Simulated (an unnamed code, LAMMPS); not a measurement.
# Liquid 52SiO2-48Li2O (mol %) at 3300 K (69 atoms): cost and accuracy of settings, part 3 of 3

Aim: see how far forces, energy, pressure and gap of liquid 52SiO2-48Li2O (mol %) at 3300 K (69 atoms) move when the settings change, and what each change costs. A setting counts as converged where the r.m.s. difference of forces stays under 1 % of the r.m.s. force.

unnamed code; Kohn-Sham DFT, PBE, PAW (set soft_2), plane waves.

The cell: 12 Si, 22 Li and 35 O. The network of bonds at the start is that of the classical potential that made the cell. Sampling is at Γ alone, for a cell whose shortest periodic width is 9 Å.

So far. Step 7 (Own harder PAW set (930 eV)): Forces differ from the reference by 14 meV/Å r.m.s., 0.50 % of their size; the pressure by -0.064 GPa. It took 29 s and 10 cycles; the reference's time can't be set against it, since the two runs asked for unlike analyses. Step 8 (Other settings): Forces differ from the reference by 0.025 meV/Å r.m.s., 9.0e-4 % of their size, well within a tolerance of 1 %.

### 10. The reference in detail

The comparisons rest on this run, so its electronic structure is set out here.

Neighbours are counted within 2.38 Å (O-Li), 2.16 Å (O-Si).

Length of the force by element and coordination:

```csv
element,coordination,atoms,mean length of the force (eV/Å),spread,least,most
Li,all,22,1.59,1.17,0.363,6.16
Li,1,1,1.32,0,1.32,1.32
Li,2,5,1.38,0.803,0.363,2.45
Li,3,10,1.77,1.59,0.435,6.16
Li,4,6,1.52,0.420,0.722,2.13
O,all,35,3.69,2.68,0.409,12.5
O,2,5,3.67,1.69,1.01,6.32
O,3,19,3.93,3.03,0.459,12.5
O,4,9,3.45,2.51,0.409,9.18
O,5,2,2.4,0.537,1.86,2.94
Si,all,12,7.21,3.11,3.11,13.3
```

Löwdin charges by element and coordination (they lack the spilled electrons, 0.060 e an atom on average):

```csv
element,coordination,atoms,mean charge (e),spread,least,most
Li,all,22,0.781,0.016,0.750,0.813
Li,1,1,0.795,0,0.795,0.795
Li,2,5,0.778,0.012,0.764,0.796
Li,3,10,0.785,0.0162,0.752,0.813
Li,4,6,0.774,0.0162,0.750,0.798
O,all,35,-0.907,0.0834,-1.05,-0.766
O,2,5,-0.825,0.0344,-0.881,-0.778
O,3,19,-0.888,0.0772,-1.02,-0.766
O,4,9,-0.967,0.0498,-1.03,-0.841
O,5,2,-1.02,0.0305,-1.05,-0.992
Si,all,12,1.56,0.0777,1.37,1.66
```

Density of states as counts of states in windows of 1 eV (from the Fermi level), total and the larger projections:

```csv
from (eV),to (eV),total,O p,Si p,Li s
-14,-12,0.0,0.0,0.0,0.0
-12,-11,0.6,0.4,0.0,0.0
-11,-10,7.4,5.0,0.6,0.0
-10,-9,4.1,2.8,0.4,0.0
-9,-8,6.4,4.4,0.8,0.1
-8,-7,13.2,9.8,2.0,0.2
-7,-6,23.5,18.5,2.4,0.6
-6,-5,31.1,26.2,2.3,0.8
-5,-4,35.9,31.8,1.6,0.8
-4,-3,31.2,28.7,0.8,0.5
-3,-2,31.5,29.4,0.6,0.4
-2,-1,17.4,16.5,0.2,0.2
-1,0,8.0,7.5,0.1,0.1
0,1,2.0,0.4,0.2,0.7
1,2,3.1,0.6,0.5,0.9
2,3,7.6,1.4,1.4,2.1
3,4,7.0,1.0,1.2,2.3
4,5,14.2,1.7,2.6,4.0
```

Between -26 and -14 eV lie 70 more states.

The stored curve holds about 280 of the 324 electrons; the rest, give or take the few that broadening carries across the Fermi level, lie in deeper levels below its range.

The levels nearest the highest filled one (over half full), pooled over k-points and spins:

```csv
level less the highest filled one (eV),occupation
-0.676,2
-0.588,2
-0.191,2
-0.125,2
-0.072,2
0,2
1.26,0
2.13,0
2.71,0
2.71,0
3.33,0
3.55,0
```

Electrostatic potential energy in the ab plane at fractional z = 0.434, with atoms of Si and Li and O within 0.2 Å of it. With pseudopotentials it is smooth inside the atoms' cores, unlike the true potential.

Ten even steps from '_' (-38 eV) to '@' (10 eV), each cell a mean:
```
@@@@@@@@@@@@@@@@@@@@@@@@%%##**##==____::%%%%##**%%
@@@@@@@@@@@@@@@@@@@@@@@@##::..::==::..++@@@@@@@@@@
@@@@@@@@@@%%%%%%@@@@@@%%++______--##%%@@@@@@@@@@@@
@@%%%%%%%%%%%%%%%%@@@@%%++______--##@@@@@@@@@@@@@@
%%**++**##%%%%%%%%@@@@%%##--..::++%%@@@@@@@@@@@@@@
**--..::**####%%@@@@@@%%%%##****%%%%@@@@@@@@@@@@%%
++______==**--==##%%%%####%%%%%%@@@@@@@@@@@@@@@@%%
**::__..++++..::**##++--++%%%%@@@@@@@@@@@@@@@@@@%%
##++==**##%%++**%%**::__--##%%@@@@@@@@%%%%%%%%%%%%
++::::##%%@@@@@@%%##==::++%%@@@@@@@@%%%%++++**%%%%
::____==@@@@@@%%%%%%####%%%%@@@@@@@@%%**::..==##%%
--____++@@@@%%%%%%%%%%%%%%%%%%@@@@@@%%**::..==##%%
%%++**%%@@@@%%%%@@@@@@@@%%==--**%%@@%%%%**++##%%%%
%%%%@@@@@@@@@@@@@@@@@@@@##..__==%%%%@@@@%%%%%%%%%%
%%%%%%@@@@@@@@@@@@@@@@@@%%==--++##%%@@@@@@@@@@%%%%
%%%%%%@@@@@@@@@@@@@@@@@@@@%%######%%@@%%%%@@@@%%%%
%%%%%%@@@@@@@@@@@@@@@@@@@@%%%%%%%%@@@@####@@@@@@%%
%%@@@@@@@@@@@@@@@@@@@@@@@@@@@@%%@@@@@@@@@@@@@@@@@@
@@@@@@@@@@%%@@@@@@@@@@@@@@@@@@@@@@@@@@@@@@@@@@@@@@
@@@@@@%%==--**@@@@@@@@@@@@@@@@@@@@@@@@@@@@@@@@@@@@
@@@@@@**____::%%@@@@@@@@@@@@@@@@@@@@@@@@@@@@%%%%%%
%%@@@@##::__--@@@@@@@@@@@@@@@@@@@@@@@@@@@@%%**++##
%%@@@@@@##**%%@@@@@@@@@@@@@@@@@@@@%%##@@@@**--::++
%%@@@@@@@@@@@@@@@@@@@@@@@@@@@@@@##::..==%%**--::++
```
Columns run along a (9.1 Å; values clipped at the 3rd and 97th percentile), rows up along b (9.1 Å). Atoms in or near the plane, at fractional coordinates: Si at (0.58, 0.87), Li at (0.84, 0.53), Li at (0.91, 0.04), Li at (0.44, 0.63), O at (0.20, 0.13), O at (0.06, 0.54), O at (0.72, 0.97).

Valence density in the ab plane at fractional z = 0.434, with atoms of Si and Li and O within 0.2 Å of it. It is the smooth field of the valence electrons, not physical close to the nuclei.

Ten steps, logarithmic in the rise over the least value, from '0' (0.0 e/Å³) to '9' (7.4 e/Å³), each cell a mean:
```
0000010001122234799852331
1100000011223334688741001
1111000011233313555421001
2322111111234322332210012
3433223221123332221000012
4433345532122322110000012
3333467753222111100000012
3333468763675111110000012
4554456644897101111000012
6875334432685111111145323
8997321110122221111389624
7986310000013443211389624
5664200000125776321134213
2332100000125887422221111
1110000000124776433433110
0000000000113454334554210
0000000001112222234654210
0001221111122111123443100
0013444211222100012221100
0125786421111100000110000
0136998521110000000000000
0136897421000000122211452
0024565310000012355424895
0001232100011123688744884
```
Columns run along a (9.1 Å), rows up along b (9.1 Å). Atoms in or near the plane, at fractional coordinates: Si at (0.58, 0.87), Li at (0.84, 0.53), Li at (0.91, 0.04), Li at (0.44, 0.63), O at (0.20, 0.13), O at (0.06, 0.54), O at (0.72, 0.97).

Mean Löwdin charges: Li +0.78, O -0.91, Si +1.56 e (they miss 1.3 % of the electrons, so they add up to more than the cell's charge). The largest share in the top eV of filled states is O p (96 % of the projected weight), and in the lowest eV of empty states Li s (33 % of the projected weight).

### 11. Structure statistics

These statistics describe the geometry on which the runs were made.

Density 2.33 g/cm³, 10.84 Å³ an atom.

g(r), total and by pair (bins of 0.2 Å):

```csv
r (Å),total,O-O,O-Li,O-Si,Li-Li,Li-Si,Si-Si
1.30,0.07,0.00,0.00,0.38,0.00,0.00,0.00
1.50,0.95,0.00,0.00,5.40,0.00,0.00,0.00
1.70,1.31,0.00,1.04,5.47,0.00,0.00,0.00
1.90,0.98,0.00,2.25,1.02,0.35,0.30,0.00
2.10,0.84,0.00,2.24,0.34,0.53,0.00,0.00
2.30,0.52,0.45,0.73,0.14,0.46,0.83,0.00
2.50,1.32,2.65,1.00,0.11,1.38,1.45,0.00
2.70,0.92,1.40,0.89,0.09,1.17,1.23,0.00
2.90,1.17,1.75,0.78,0.08,2.20,1.73,1.44
3.10,0.88,0.82,0.79,0.59,0.90,1.66,1.25
3.30,1.12,0.97,1.02,0.78,1.11,2.19,1.55
3.50,0.90,0.87,0.87,1.10,0.60,0.93,1.04
3.70,0.94,1.14,0.91,0.98,0.72,0.83,0.61
3.90,1.06,0.74,1.11,1.77,0.88,0.75,0.81
4.10,1.04,0.87,1.10,1.30,1.03,0.94,0.76
4.30,0.99,0.86,1.13,1.27,0.67,0.79,0.91
```

Bonds by pair of elements; cutoffs follow the first minimum of g(r), held within bounds set by covalent radii, and pairs that aren't listed don't count as bonded:

```csv
pair A-B,cutoff (Å),bonds,mean length (Å),spread (Å),shortest (Å),B about A,A about B
O-Li,2.38,65,2.03,0.185,1.63,1.86,2.96
O-Si,2.16,48,1.66,0.14,1.40,1.37,4
```

How many atoms have how many bonded neighbours:

```csv
element,mean,1,2,3,4,5
Li,2.96,1,5,10,6,0
O,3.23,0,5,19,9,2
Si,4,0,0,0,12,0
```

Oxygen atoms by the number of network formers (Si, P, Ge, B, Al, As, Ga) bound to them:

```csv
network formers bound to O,O atoms,per cent
0,0,0
1,22,62.9
2,13,37.1
```

Network units: each former by its oxygen neighbours and how many of them bridge to another former:

```csv
former,O neighbours,bridging O,atoms
Si,4,1,2
Si,4,2,6
Si,4,3,4
```

Rings of the network by King's shortest-path rule, up to 12 atoms, one path for each pair of neighbours; H, halogens, alkali and alkaline-earth atoms are left out, and the last column divides by all other atoms, bonded or not:

```csv
ring size (atoms),rings,per network atom
10,1,0.021
```

For some of the pairs, g(r) has its first main peak near 2.5 Å (O-O), 1.9 Å (O-Li) and 1.6 Å (O-Si). Counting bonds as in the table, 45 % of Li atoms have 3, 54 % of O atoms have 3 and all Si atoms have 4 bonded neighbours. 37 % of the oxygens bridge two formers (Si) and 63 % are non-bridging. The commonest Si unit has 4 oxygens, 2 of them shared with other formers (6 of 12 atoms). All rings counted have 10 atoms.

Local excerpt of 11 atoms (numbers count through the whole input) about Si7, whose charge lies farthest from its element's mean; x, y, z are measured from there.

```csv
atom,x,y,z,distance (Å),bonds,Löwdin charge (e),Fx,Fy,Fz (eV/Å)
Si7,0.00,0.00,0.00,0.00,4,1.37,-1.31,5.41,4.19
O52,1.58,-0.27,-0.02,1.60,4,-0.98,-0.21,-0.09,-0.34
O35,-0.61,0.60,1.45,1.68,3,-0.81,2.56,0.25,-1.34
O57,-0.28,-1.60,0.54,1.71,5,-1.05,-2.60,-1.29,-0.46
O62,-0.72,1.32,-0.85,1.73,3,-0.77,0.50,-1.43,-1.41
Li26,-0.27,-1.59,-1.09,1.94,3,0.79,0.45,-2.90,-5.41
Li25,1.68,1.10,1.17,2.33,3,0.80,1.06,1.78,0.69
Li29,1.47,-1.85,1.47,2.78,3,0.81,-0.61,0.21,-0.35
Li21,-2.29,-1.65,0.49,2.86,3,0.78,-0.54,0.32,2.15
Li19,1.82,0.77,-2.29,3.03,4,0.78,0.38,-0.08,0.61
O38,0.39,-0.63,-3.04,3.13,5,-0.99,0.99,0.73,-1.40
```

The column of bonds counts only the pairs O-Li within 2.38 Å, O-Si within 2.16 Å; other neighbours, such as metal atoms beside each other in a compound, aren't counted, and periodic images can show an atom twice.

### 12. What came out

| Quantity | Value |
| --- | --- |
| free energy per atom | -464.3243 eV/atom |
| pressure | 8.299 GPa |
| r.m.s. force component | 2.738 eV/Å |
| gap (highest filled to lowest empty level) | 1.261 eV |
| wall time of the 6 DFT runs | 5.4 min |

**Reading.** No finished run tests a higher cutoff or a denser k-mesh on its own, so convergence there is open. Of the numerical variants, scf.algorithm = "density_mixing" and scf.mixing.preconditioner = "local_kerker" (9.0e-4 %) and support functions medium (0.027 %) stay within 1 % of the reference; cutoff 300 eV (1.3 %) lies over 1 %. Among the changes of functional, dispersion, potentials or spin set against this reference, functional PBE0 moves the forces most, by 248 meV/Å r.m.s. (9.0 %). At 69 atoms the run with support functions medium takes roughly 15 times the time of plane waves (whose run also made extra analyses, so the like-for-like ratio is larger), in 15 SCF cycles against 10. In energy the support functions at preset levels lie below plane waves at 420 eV. Their grid holds more waves than that cutoff, so part of the difference is likely the reference's own basis error. The gap changes by +2.21 eV with PBE0.

Between filled and empty levels lie 1.26 eV (at Γ alone); a semilocal functional tends to put such gaps too low. In a disordered cell it changes from sample to sample and from frame to frame. Counting bonds as in the table, 45 % of Li atoms have 3, 54 % of O atoms have 3 and all Si atoms have 4 bonded neighbours. 37 % of the oxygens bridge two formers (Si) and 63 % are non-bridging.

What to keep in mind: The force components of 2.7 eV/Å r.m.s. reflect the temperature of the frame as well as the gap between the generating potential and DFT. The stress is far from hydrostatic: its diagonal is 11.2, 6.8, 6.9 GPa, compression counted positive. The pressure of 8.3 GPa is that of one thermal frame, in which the classical model's bond lengths enter as well as the volume, without the kinetic term.

Wall times in the study that this comes from, which may hold more runs than are used here (Li22Si12O35, 69 atoms), on shared hosts:

| program | run | level | k-mesh | cutoff | hardware | runs | wall time |
| --- | --- | --- | --- | --- | --- | --- | --- |
| unnamed code | SCF and DOS | PBE | 1×1×1 | 420 eV | 4 threads of Arm Neoverse V1 | 2 | 8.6 to 9.8 s each |
| unnamed code | SCF and DOS (altered settings) | PBE | 1×1×1 | 300 eV | 4 threads of Arm Neoverse V1 | 1 | 6.7 s |
| unnamed code | SCF and DOS | PBE0 | 1×1×1 | 420 eV | 4 threads of Arm Neoverse V1 | 1 | 2 min |
| unnamed code | SCF and DOS | PBE, medium-accuracy support functions | 1×1×1 | 464 eV | 4 threads of Arm Neoverse V1 | 1 | 2.5 min |
| unnamed code | SCF and DOS | PBE | 1×1×1 | 930 eV | 4 threads of Arm Neoverse V1 | 1 | 29 s |

[Logs are printed without paths, hosts, clocks, repeated set-up lines and the standing remarks that a program may print on its own settings, such as how far it seeks lower states.]

[Hosts, paths, dates, database ids (printed as entryN), source tags and the programs' standing remarks are cut or masked in the printed files.]
